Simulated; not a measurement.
# Ca on W(110): change of the work function, part 2 of 2

Wanted: Δφ(θ) for Ca/W(110), starting from the longbridge site.

Plane-wave DFT, PBE, built-in PAW (the session's first sound run).

So far, work function, upper face (eV): step 2 (the clean slab) 4.84; step 3 (17 atoms, coverage 0.25 ML, cell 2x2) 2.05; step 4 (18 atoms, coverage 0.5 ML, cell 2x2) 3.10.

**6. The 0.25 ML cell at another level of theory, cutoff 420 eV, functional RPBE**

This step: plane-wave DFT, RPBE, built-in PAW.

System of this step: CaW16 (Ca/W(110)). The cell holds 17 atoms: 16 W and 1 Ca. Its edges and angles: a = 5.473 Å, b = 5.473 Å, c = 27.877 Å, α = 90.0°, β = 90.0°, γ = 70.5°. Vacuum lies along c.

The geometry is kept and the functional is RPBE.

File input.yaml:

```yaml
crystal:
  lattice:
    - [4.468914857, -3.16, 0.0]
    - [4.468914857, 3.16, 0.0]
    - [0.0, 0.0, 27.8768541214]
  atoms:
    - { symbol: W, position: [0.0, 0.0, 0.3228484807] }
    - { symbol: W, position: [0.25, 0.25, 0.403003057] }
    - { symbol: W, position: [0.0, 0.0, 0.4842820984] }
    - { symbol: W, position: [0.2466273767, 0.2466273767, 0.564720517] }
    - { symbol: W, position: [0.0, 0.5, 0.3228484807] }
    - { symbol: W, position: [0.25, 0.75, 0.403003057] }
    - { symbol: W, position: [0.0, 0.5, 0.48421425] }
    - { symbol: W, position: [0.2548637929, 0.7451362071, 0.5628129072] }
    - { symbol: W, position: [0.5, 0.0, 0.3228484807] }
    - { symbol: W, position: [0.75, 0.25, 0.403003057] }
    - { symbol: W, position: [0.5, 0.0, 0.48421425] }
    - { symbol: W, position: [0.7451362071, 0.2548637929, 0.5628129072] }
    - { symbol: W, position: [0.5, 0.5, 0.3228484807] }
    - { symbol: W, position: [0.75, 0.75, 0.403003057] }
    - { symbol: W, position: [0.5, 0.5, 0.484077999] }
    - { symbol: W, position: [0.7533726233, 0.7533726233, 0.564720517] }
    - { symbol: Ca, position: [0.0, 0.0, 0.6545774277] }
kpoints:
  mp_grid: { grid: [6, 6, 1] }
hamiltonian:
  xc: rpbe
scf:
  occupations: { method: fermi_dirac, width: 0.1 }
  convergence: { dr2_threshold: 1.0e-08 }
efield:
  axis: 3
  dipole_correction: true
  ramp_position: 0.97
  ramp_width: 0.06
output:
  write_potential: true
  write_density: true
  volumetric_format: npy
```

Command:

```console
$ dft run input.yaml --threads 4 --pin off --max-ram 6144MiB --backend cpu --events-out ev --progress --plain --runs-dir out
```

It took 2.5 min on 4 threads of Arm Neoverse N1, shared host; peak memory 3 GiB; 8.8 min of CPU time.

Numbers from this step:

- energy at zero smearing: -168172.0198 eV
- work function, upper face: 1.947 eV
- work function, lower face: 4.765 eV
- dipole along the normal: 0.4397 e·Å
- step between the vacuum levels: -2.817 eV

The work function comes to 1.95 eV, -0.10 eV from the first level.

**7. The 0.25 ML cell at another level of theory, cutoff 500 eV, functional r2SCAN**

This step: plane-wave DFT, r2SCAN, built-in PAW.

The geometry is kept and the functional is r2SCAN; other changes against the main runs: cutoff 420 → 500.

input.yaml: that of step 6 with these lines changed.

```diff
@@ -26,3 +26,3 @@
 hamiltonian:
-  xc: rpbe
+  xc: r2scan
 scf:
```

Run time: 4.9 min. Hardware: 4 threads; peak memory 4.7 GiB; 17 min of CPU time.

Numbers from this step:

```yaml
energy_at_zero_smearing: -168166.9346 eV
work_function_upper_face: 1.965 eV
work_function_lower_face: 4.985 eV
dipole_along_the_normal: 0.4713 e·Å
step_between_the_vacuum_levels: -3.020 eV
```

The work function comes to 1.97 eV, -0.08 eV from the first level.

**8. The 0.25 ML cell at another level of theory, cutoff 1290 eV, functional PBE**

This step: plane-wave DFT, PBE, JTH PAW.

The geometry is kept and the functional is PBE; other changes against the main runs: JTH PAW files and cutoff 420 → 1290.

input.yaml: that of step 7 with these lines changed.

```diff
@@ -26,3 +26,4 @@
 hamiltonian:
-  xc: r2scan
+  xc: pbe
+  pseudopotentials: { kind: paw, source: jth }
 scf:
```

The job ended after 26 min (4 threads; peak memory 5.6 GiB; 1.5 h of CPU time).

The work function comes to 2.06 eV, +0.01 eV from the first level.

**9. The 0.25 ML cell at another level of theory, cutoff 420 eV, functional LDA**

This step: plane-wave DFT, LDA, built-in PAW.

The geometry is kept and the functional is LDA.

input.yaml: that of step 8 with these lines changed.

```diff
@@ -26,4 +26,3 @@
 hamiltonian:
-  xc: pbe
-  pseudopotentials: { kind: paw, source: jth }
+  xc: lda
 scf:
```

Wall time 2.3 min (4 threads); peak memory 2.9 GiB; 8.6 min of CPU time.

The work function comes to 2.21 eV, +0.16 eV from the first level.

**10. Comparing the runs**

Times are for 4 threads of Arm Neoverse N1, shared host. Results by setting:

```csv
no.,functional,"work function, upper face (eV)",dipole along the normal (e·Å),time,memory (GiB)
1,rpbe,1.947,0.4397,2.5 min,3.0
2,r2scan,1.965,0.4713,4.9 min,4.7
3,pbe,2.057,0.4440,26 min,5.6
4,lda,2.211,0.4605,2.3 min,2.9
```

**11. The same run with other settings: efield.amplitude = 0.02**

This step: plane-wave DFT, PBE, built-in PAW.

System of this step: CaW8 (Ca/W(110)). The cell holds 18 atoms: 16 W and 2 Ca. Its edges and angles: a = 5.473 Å, b = 5.473 Å, c = 27.877 Å, α = 90.0°, β = 90.0°, γ = 70.5°. Vacuum lies along c.

A run with a changed input: it repeats the earlier run at 0.5 ML with efield.amplitude to 0.02.

File input.yaml:

```yaml
crystal:
  lattice:
    - [4.468914857, -3.16, 0.0]
    - [4.468914857, 3.16, 0.0]
    - [0.0, 0.0, 27.8768541214]
  atoms:
    - { symbol: W, position: [0.0, 0.0, 0.3228484807] }
    - { symbol: W, position: [0.25, 0.25, 0.403003057] }
    - { symbol: W, position: [0.0, 0.0, 0.4845163889] }
    - { symbol: W, position: [0.25, 0.25, 0.5631539883] }
    - { symbol: W, position: [0.0, 0.5, 0.3228484807] }
    - { symbol: W, position: [0.25, 0.75, 0.403003057] }
    - { symbol: W, position: [0.0, 0.5, 0.4845163889] }
    - { symbol: W, position: [0.25, 0.75, 0.5631539883] }
    - { symbol: W, position: [0.5, 0.0, 0.3228484807] }
    - { symbol: W, position: [0.75, 0.25, 0.403003057] }
    - { symbol: W, position: [0.5, 0.0, 0.4845163889] }
    - { symbol: W, position: [0.75, 0.25, 0.5631539883] }
    - { symbol: W, position: [0.5, 0.5, 0.3228484807] }
    - { symbol: W, position: [0.75, 0.75, 0.403003057] }
    - { symbol: W, position: [0.5, 0.5, 0.4845163889] }
    - { symbol: W, position: [0.75, 0.75, 0.5631539883] }
    - { symbol: Ca, position: [0.0, 0.0, 0.6771515193] }
    - { symbol: Ca, position: [0.5, 0.5, 0.6771515193] }
kpoints:
  mp_grid: { grid: [6, 6, 1] }
hamiltonian:
  xc: pbe
scf:
  occupations: { method: fermi_dirac, width: 0.1 }
  convergence: { dr2_threshold: 1.0e-08 }
efield:
  axis: 3
  dipole_correction: true
  ramp_position: 0.97
  ramp_width: 0.06
  amplitude: 0.02
relax:
  f_tol: 0.02
  max_steps: 60
  constraints: [{ sites: [0, 1, 4, 5, 8, 9, 12, 13] }]
output:
  bader: true
  dos: { projected: true, e_range: [-8, 4] }
  write_potential: true
  write_density: true
  volumetric_format: npy
```

It took 13 min on 4 threads; peak memory 3.1 GiB.

Relaxation path:

```csv
step,energy less that of the first step (eV),largest force component (eV/Å)
1,0.0000,0.8819
2,-0.3750,0.6789
3,-0.5985,0.2997
4,-0.6540,0.1294
5,-0.6603,0.0057
```

The run keeps the 8 symmetry operations that it works with, so distortions that break them were not tested.

The atoms that moved most (Å):

```csv
atom,dx,dy,dz,length
Ca18,0.000,0.000,-0.550,0.550
Ca17,0.000,0.000,-0.550,0.550
W4,0.000,0.000,0.058,0.058
W16,0.000,0.000,0.058,0.058
W11,0.000,0.000,-0.010,0.010
W7,0.000,0.000,-0.010,0.010
W8,0.000,0.000,-0.010,0.010
W12,0.000,0.000,-0.010,0.010
```

Final coordinates:

```cif
data_structure
_symmetry_space_group_name_H-M 'P 1'
_symmetry_Int_Tables_number 1
_cell_length_a 5.4733
_cell_length_b 5.4733
_cell_length_c 27.8769
_cell_angle_alpha 90.000
_cell_angle_beta 90.000
_cell_angle_gamma 70.529
_cell_volume 787.34
loop_
_atom_site_label
_atom_site_type_symbol
_atom_site_fract_x
_atom_site_fract_y
_atom_site_fract_z
_atom_site_occupancy
W1 W 0.00000 0.00000 0.32285 1
W2 W 0.25000 0.25000 0.40300 1
W3 W 0.00000 0.00000 0.48430 1
W4 W 0.25000 0.25000 0.56523 1
W5 W 0.00000 0.50000 0.32285 1
W6 W 0.25000 0.75000 0.40300 1
W7 W 0.00000 0.50000 0.48414 1
W8 W 0.25000 0.75000 0.56280 1
W9 W 0.50000 0.00000 0.32285 1
W10 W 0.75000 0.25000 0.40300 1
W11 W 0.50000 0.00000 0.48414 1
W12 W 0.75000 0.25000 0.56280 1
W13 W 0.50000 0.50000 0.32285 1
W14 W 0.75000 0.75000 0.40300 1
W15 W 0.50000 0.50000 0.48430 1
W16 W 0.75000 0.75000 0.56523 1
Ca17 Ca 0.00000 0.00000 0.65743 1
Ca18 Ca 0.50000 0.50000 0.65743 1
```

This step gave:

* energy at zero smearing: -169780.5244 eV
* dipole along the normal: 0.3224 e·Å

The density of states has structure finer than the step of the table below, so its rows give means over 0.25 eV, whole bins alone (the curve runs from -8 to 1.65 eV). Peaks (eV: height): -3.130: 35.4, -3.070: 37.1, -2.920: 31.5, -2.770: 38.1, -2.230: 28.4, -1.680: 28.1, 1.590: 26.6.

Density of states against energy, zero at the Fermi level; means over each step:

```csv
energy (eV),density of states (states/eV a cell)
-7.75,0.927
-7.50,1.72
-7.25,2.05
-7.00,2.25
-6.75,2.17
-6.50,1.58
-6.25,4.19
-6.00,4.90
-5.75,10.2
-5.50,8.48
-5.25,10.7
-5.00,12.0
-4.75,12.5
-4.50,20.5
-4.25,13.1
-4.00,11.8
-3.75,9.22
-3.50,8.05
-3.25,19.2
-3.00,24.3
-2.75,27.5
-2.50,19.7
-2.25,22.4
-2.00,21.2
-1.75,22.8
-1.50,21.5
-1.25,16.6
-1.00,14.2
-0.75,12.3
-0.50,14.1
-0.25,14.5
0.00,14.6
0.25,14.1
0.50,16.1
0.75,16.9
1.00,18.4
1.25,21.4
1.50,21.6
```

Projected DOS per atom over height of the atomic layer and energy from the Fermi level. Layers: W4 W4 W4 W4 Ca2 from below.

Ten even steps from '0' (0.00 states/eV) to '9' (1.73 states/eV), each cell a mean:
```
66650
65551
53352
52242
42262
62251
73371
95681
86682
76681
79982
36530
33330
45540
46640
25520
24420
12210
01000
00000
00000
00000
```
Columns: height of the atomic layer (Å) from 9 to 18.3 (not evenly spaced); rows upwards: energy from the Fermi level (eV) from -7.96 to 1.65.

```csv
quantity,this run,earlier run,difference
dipole along the normal (e·Å),0.3224,0.2778,0.045
```

The applied field differs between the two, so the dipoles differ in any case.

**12. A changed input**

This step: plane-wave DFT, PBE, built-in PAW, but for the change named below.

System of this step: W(110). The cell holds 4 atoms: 4 W. Cell: a = 2.737 Å, b = 2.737 Å, c = 24.703 Å, α = 90.0°, β = 90.0°, γ = 70.5°. Vacuum lies along c.

Another changed input: it repeats the earlier run at 0 ML with magnetization to spin_polarized: true, scf.occupations.width from 0.1 removed, scf.occupations.method from fermi_dirac to tetrahedron_uncorrected and hamiltonian.pseudopotentials to kind: paw, source: dft.

File input.yaml:

```yaml
crystal:
  lattice:
    - [2.2344574285, -1.58, 0.0]
    - [2.2344574285, 1.58, 0.0]
    - [0.0, 0.0, 24.7033722856]
  atoms:
    - { symbol: W, position: [0.0, 0.0, 0.3643227287], spin: 0.5 }
    - { symbol: W, position: [0.5, 0.5, 0.4547742429], spin: -4.0 }
    - { symbol: W, position: [0.0, 0.0, 0.5452257571], spin: 0.5 }
    - { symbol: W, position: [0.5, 0.5, 0.6356772713], spin: -0.5 }
kpoints:
  mp_grid: { grid: [12, 12, 1] }
hamiltonian:
  xc: pbe
  pseudopotentials: { kind: paw, source: dft }
scf:
  occupations: { method: tetrahedron_uncorrected }
  convergence: { dr2_threshold: 1.0e-08 }
efield:
  axis: 3
  dipole_correction: true
  ramp_position: 0.97
  ramp_width: 0.06
relax:
  f_tol: 0.02
  max_steps: 60
  constraints: [{ sites: [0, 1] }]
output:
  write_potential: true
  write_density: true
  volumetric_format: npy
magnetization:
  spin_polarized: true
```

Run time: 13 min. Hardware: 4 threads; peak memory 2.1 GiB; 51 min of CPU time.

Relaxation path:

```csv
step,energy less that of the first step (eV),largest force component (eV/Å)
1,0.0000,0.6635
2,0.0426,1.3391
3,-0.0129,0.0872
4,-0.0133,0.0115
```

Relaxation step 2 was tried and not accepted.

The run keeps the 4 symmetry operations that it works with, so distortions that break them were not tested.

The atoms that moved most (Å):

```csv
atom,dx,dy,dz,length
W3,0.000,0.000,0.040,0.040
```

Final coordinates:

```
W
1.0
     2.23446   -1.58000    0.00000
     2.23446    1.58000    0.00000
     0.00000    0.00000   24.70337
W
4
Direct
  0.00000 0.00000 0.36432
  0.50000 0.50000 0.45477
  0.00000 0.00000 0.54686
  0.50000 0.50000 0.63568
```

Numbers from this step:

```yaml
work_function_upper_face: 4.820 eV
work_function_lower_face: 4.872 eV
dipole_along_the_normal: 0.002057 e·Å
step_between_the_vacuum_levels: -0.05271 eV
```

```csv
quantity,this run,earlier run,difference
"work function, upper face (eV)",4.820,4.845,-0.025
"work function, lower face (eV)",4.872,4.899,-0.026
dipole along the normal (e·Å),0.002057,0.002118,-6.1e-5
```

What moves beyond 0.01 in its unit (for the dipole 0.5 % and 5e-5 e·Å): work function, lower face (-0.0265 eV), work function, upper face (-0.0249 eV) and dipole along the normal (-6.12e-05 e·Å).

**13. Results**

- work function of the clean face: 4.84 eV
- work function at 0.25 ML: 2.05 eV
- work function at 0.5 ML: 3.10 eV
- dipole per adsorbate at 0.25 ML, positive end outwards: 2.10 D

**Reading.** Ca lowers the work function of W(110) at the lowest coverage, by 2.80 eV: the adsorbate layer has its positive end outwards. The slab has 4 layers, at the tabulated experimental lattice constant, one starting site was run, and quantum-size effects of a slab this thin can reach one or two tenths of an eV.

[Logs are printed without paths, hosts, clocks, repeated set-up lines and the standing remarks that a program may print on its own settings, such as how far it seeks lower states.]

[Hosts, paths, dates, database ids (printed as entryN), source tags and the programs' standing remarks are cut or masked in the printed files.]

[Maps of the electrostatic potential energy from the program leave out the sawtooth potential of an applied field or a dipole correction, so their vacuum need not be flat; planar profiles and work functions include it.]

[The density of states shown here was stored with 400 of the rows of the run's finer table, so its peaks can read low, often by over a quarter, or be missed, and its means over a window can be off by a tenth or more.]
